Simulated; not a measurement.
## Collinear magnetic orders of 1 ML Fe on Mo(001), 2 substrate layers

Wanted: the moments of 1 ML Fe on Mo(001), 2 substrate layers and the energy of each order that was tried.

Program: an electronic-structure code. Level of theory: LDA; plane-wave spin-polarised DFT, collinear, PAW, relaxation of atoms; PAW set soft_1. Results are calculated unless marked as measured.

Most raw output is cut from this account.

## Step 1: Starting point

The cell holds 3 atoms: 2 Mo and 1 Fe. Its edges and angles: a = 3.147 Å, b = 3.147 Å, c = 16.962 Å, α = 90.0°, β = 90.0°, γ = 90.0°. pseudomorphic film on a typed substrate lattice, hard-sphere layer spacings, unrelaxed, 14 A of vacuum. Vacuum lies along c.

## Step 2: Coarse relaxation

The free atoms are relaxed at fixed cell.

input.yaml

```yaml
crystal:
  lattice:
    - [3.14683, 0.0, 0.0]
    - [0.0, 3.14683, 0.0]
    - [0.0, 0.0, 16.961526]
  atoms:
    - { symbol: Mo, position: [0.0, 0.0, 0.412699] }
    - { symbol: Mo, position: [0.5, 0.5, 0.505462] }
    - { symbol: Fe, position: [0.0, 0.0, 0.587301], spin: 2.8 }
magnetization:
  spin_polarized: true
kpoints:
  mp_grid: { grid: [10, 10, 1] }
hamiltonian:
  xc: lda
  pseudopotentials: { kind: paw, paw: { folder: soft_1 }, xc_functional: pbe }
scf:
  occupations: { method: fermi_dirac, width: 0.15 }
  lower_state_search: "off"
relax:
  adjacent_minimum: "off"
  f_tol: 0.05
  max_steps: 40
```

Launch:

```console
$ dft run input.yaml --threads 4 --pin off --max-ram 8192MiB --backend cpu --events-out ev --progress --plain --runs-dir out
```

Wall time 24 s (4 threads of Arm Neoverse V1, shared host); peak memory 0.52 GiB; 88 s of CPU time.

The steps of the relaxation:

| step | energy less that of the first step (eV) | largest force component (eV/Å) |
| --- | --- | --- |
| 1 | 0.0000 | 2.4082 |
| 2 | -0.4671 | 0.6639 |
| 3 | -0.5104 | 0.2434 |
| 4 | -0.5160 | 0.0287 |
| 5 | -0.5160 | 0.0287 |

Forces are held to the 8 operations that the run works with; a distortion that breaks them can't arise in this run.

The atoms that moved most (Å):

| atom | dx | dy | dz | length |
| --- | --- | --- | --- | --- |
| Mo1 | 0.000 | 0.000 | 0.242 | 0.242 |
| Fe3 | 0.000 | 0.000 | -0.214 | 0.214 |
| Mo2 | 0.000 | 0.000 | -0.027 | 0.027 |

The relaxed structure:

```
Mo Fe
1.0
     3.14683    0.00000    0.00000
     0.00000    3.14683    0.00000
     0.00000    0.00000   16.96153
Mo Fe
2 1
Direct
  0.00000 0.00000 0.42695
  0.50000 0.50000 0.50385
  0.00000 0.00000 0.57466
```

The relaxation ends 172 meV an atom lower, with a largest force component of 0.029 eV/Å.

## Step 3: Relaxation

The relaxation goes on from the geometry reached so far.

input.yaml, the sections that differ from step 2:

```yaml
crystal:
  lattice:
    - [3.14683, 0.0, 0.0]
    - [0.0, 3.14683, 0.0]
    - [0.0, 0.0, 16.961526]
  atoms:
    - { symbol: Mo, position: [0.0, 0.0, 0.42694834] }
    - { symbol: Mo, position: [0.5, 0.5, 0.50384957] }
    - { symbol: Fe, position: [0.0, 0.0, 0.57466409], spin: 2.8 }
kpoints:
  mp_grid: { grid: [14, 14, 1] }
relax:
  adjacent_minimum: "off"
  f_tol: 0.01
  max_steps: 60
# magnetization, hamiltonian, scf: as in step 2
```

Wall time 27 s (4 threads); peak memory 0.6 GiB.

Step by step:

| step | energy less that of the first step (eV) | largest force component (eV/Å) |
| --- | --- | --- |
| 1 | 0.0000 | 0.0374 |
| 2 | -0.0001 | 0.0233 |
| 3 | -0.0002 | 0.0016 |

The run keeps the 8 symmetry operations that it works with, so distortions that break them were not tested.

The relaxed structure:

```xyz
3
Lattice="3.1468 0.0000 0.0000 0.0000 3.1468 0.0000 0.0000 0.0000 16.9615" Properties=species:S:1:pos:R:3
Mo    0.0000    0.0000    7.2444
Mo    1.5734    1.5734    8.5491
Fe    0.0000    0.0000    9.7414
```

From the first step to the last the energy fell by 0.000 eV, and the largest move was 0.006 Å (Fe3).

## Step 4: Order 1, typed as ferro +

The first start has every moment pointing the same way.

input.yaml, the sections that differ from step 3:

```yaml
crystal:
  lattice:
    - [3.14683, 0.0, 0.0]
    - [0.0, 3.14683, 0.0]
    - [0.0, 0.0, 16.961526]
  atoms:
    - { symbol: Mo, position: [0.0, 0.0, 0.42710971] }
    - { symbol: Mo, position: [0.5, 0.5, 0.50402927] }
    - { symbol: Fe, position: [0.0, 0.0, 0.57432302], spin: 2.8 }
checkpoint:
  write: ground.run
  compress: false
  write_wavefunctions: false
  write_every: 100000
# magnetization, kpoints, hamiltonian, scf: as in step 3
# relax: removed
```

The job ended after 21 s (4 threads; peak memory 0.57 GiB).

Site moment by atom:

| atom | site moment (μB) |
| --- | --- |
| Mo1 | 0.25 |
| Mo2 | -0.06 |
| Fe3 | 2.23 |

The run ends ferromagnetic, with moments up to 2.23 μB.

## Step 5: Start 2: antiferro q=(1/2,1/2,0) +−

Wavevectors q are in fractions of the reciprocal vectors of the first cell as typed.

Opposed moments come next; the k mesh has the same density, so that energies compare.

The cell is doubled to 6 atoms to hold this order.

input.yaml, the sections that differ from step 4:

```yaml
crystal:
  lattice:
    - [6.29366, 0.0, 0.0]
    - [3.14683, 3.14683, 0.0]
    - [0.0, 0.0, 16.961526]
  atoms:
    - { symbol: Mo, position: [0.0, 0.0, 0.42710971] }
    - { symbol: Mo, position: [0.5, 0.0, 0.42710971] }
    - { symbol: Mo, position: [0.0, 0.5, 0.50402927] }
    - { symbol: Mo, position: [0.5, 0.5, 0.50402927] }
    - { symbol: Fe, position: [0.0, 0.0, 0.57432302], spin: 2.8 }
    - { symbol: Fe, position: [0.5, 0.0, 0.57432302], spin: -2.8 }
kpoints:
  mp_grid: { grid: [7, 14, 1] }
# magnetization, hamiltonian, scf, checkpoint: as in step 4
```

Elapsed: 30 s, on 4 threads; peak memory 1 GiB.

Site moment by atom:

| atom | site moment (μB) |
| --- | --- |
| Mo1 | 0.29 |
| Mo2 | -0.29 |
| Mo3 | 0.00 |
| Mo4 | 0.00 |
| Fe5 | 2.33 |
| Fe6 | -2.33 |

The run ends antiferromagnetic, with moments up to 2.33 μB, 18.2 meV an atom below the first run in free energy.

## Step 6: Order 3, typed as antiferro q=(0,1/2,0) +−

A self-consistent run from these starting moments shows which magnetic state they lead to.

This order needs a doubled cell of 6 atoms.

This run holds the same structure in another cell (a 6.294 → 3.147 Å, b 4.450 → 6.294 Å, γ 45.0 → 90.0°).

input.yaml, the sections that differ from step 5:

```yaml
crystal:
  lattice:
    - [3.14683, 0.0, 0.0]
    - [0.0, 6.29366, 0.0]
    - [0.0, 0.0, 16.961526]
  atoms:
    - { symbol: Mo, position: [0.0, 0.0, 0.42710971] }
    - { symbol: Mo, position: [0.0, 0.5, 0.42710971] }
    - { symbol: Mo, position: [0.5, 0.25, 0.50402927] }
    - { symbol: Mo, position: [0.5, 0.75, 0.50402927] }
    - { symbol: Fe, position: [0.0, 0.0, 0.57432302], spin: 2.8 }
    - { symbol: Fe, position: [0.0, 0.5, 0.57432302], spin: -2.8 }
kpoints:
  mp_grid: { grid: [14, 7, 1] }
# magnetization, hamiltonian, scf, checkpoint: as in step 5
```

Elapsed: 81 s, on 4 threads; peak memory 1.2 GiB; 5.3 min of CPU time.

Site moment by atom:

| atom | site moment (μB) |
| --- | --- |
| Mo1 | 0.12 |
| Mo2 | -0.12 |
| Mo3 | 0.00 |
| Mo4 | 0.00 |
| Fe5 | 2.27 |
| Fe6 | -2.27 |

The run ends antiferromagnetic, with moments up to 2.27 μB, 3.22 meV an atom below the first run in free energy.

## Step 7: Ranking

Lowest of the starts tried; no proof of the ground state. Ranking, by row:

| typed order | final state | order kept | energy over the lowest (meV an atom) | energy (meV a magnetic atom) | largest moment (μB) | net moment (μB a cell) | atoms |
| --- | --- | --- | --- | --- | --- | --- | --- |
| antiferro q=(1/2,1/2,0) +- | antiferromagnetic | yes | 0 | 0 | 2.329 | 0 | 6 |
| antiferro q=(0,1/2,0) +- | antiferromagnetic | yes | 14.93 | 44.79 | 2.266 | 0 | 6 |
| ferro + | ferromagnetic | yes | 18.15 | 54.46 | 2.227 | 2.631 | 3 |

## Step 8: Do the couplings give these energies?

Couplings from a run on the lowest state (constrained moments), for some of the shells:

| pair | distance (Å) | mean J (meV) | range within the shell (meV) |
| --- | --- | --- | --- |
| Fe–Fe | 3.15 | -5.08 | 0 |
| Fe–Fe | 4.45 | 1.37 | 0 |

With E = −Σ J e·e over ordered pairs, summed pair by pair out to 6.29 Å, the orders cost (meV a magnetic atom):

| typed order | self-consistent | from the couplings |
| --- | --- | --- |
| antiferro q=(1/2,1/2,0) +- | 0.0 | 0.0 |
| antiferro q=(0,1/2,0) +- | 44.8 | 31.3 |
| ferro + | 54.5 | 40.6 |

## Step 9: Results

```
lowest state found                : antiferromagnetic (typed antiferro q=(1/2,1/2,0) +−)
largest site moment in that state : 2.33 μB
net moment a cell in that state   : 0 μB
next state                        : antiferromagnetic, 44.8 meV a magnetic atom higher
```

In words: Of the runs that finished, the antiferromagnetic state from the start «antiferro q=(1/2,1/2,0) +−» lies lowest, with moments up to 2.33 μB, 45 meV a magnetic atom below the next, another antiferromagnetic state. The moments on Fe change by no more than 5 % between the orders, so they keep their size. The couplings rank the orders as the self-consistent runs do; the largest miss is 13.9 meV, on an order at 54.5 meV.

Caveats: Only free energies at a smearing of 0.15 eV are compared; with states at the Fermi level the differences shift at zero width. Only the starts of this study were tried; further patterns, canted and longer-period orders are not in the ranking. The program's own search for lower states was off in the run that this rests on.

[Logs and program files are shortened in this print: banners, set-up blocks, solver, clock and traceback lines can be left out without a mark of their own.]

[Logs are printed without paths, hosts, clocks, repeated set-up lines and the standing remarks that a program may print on its own settings, such as how far it seeks lower states.]

[Hosts, paths, dates, database ids (printed as entryN), source tags and the programs' standing remarks are cut or masked in the printed files.]

[Where a cell is said to come from a database of computed structures, the database is the Materials Project.]
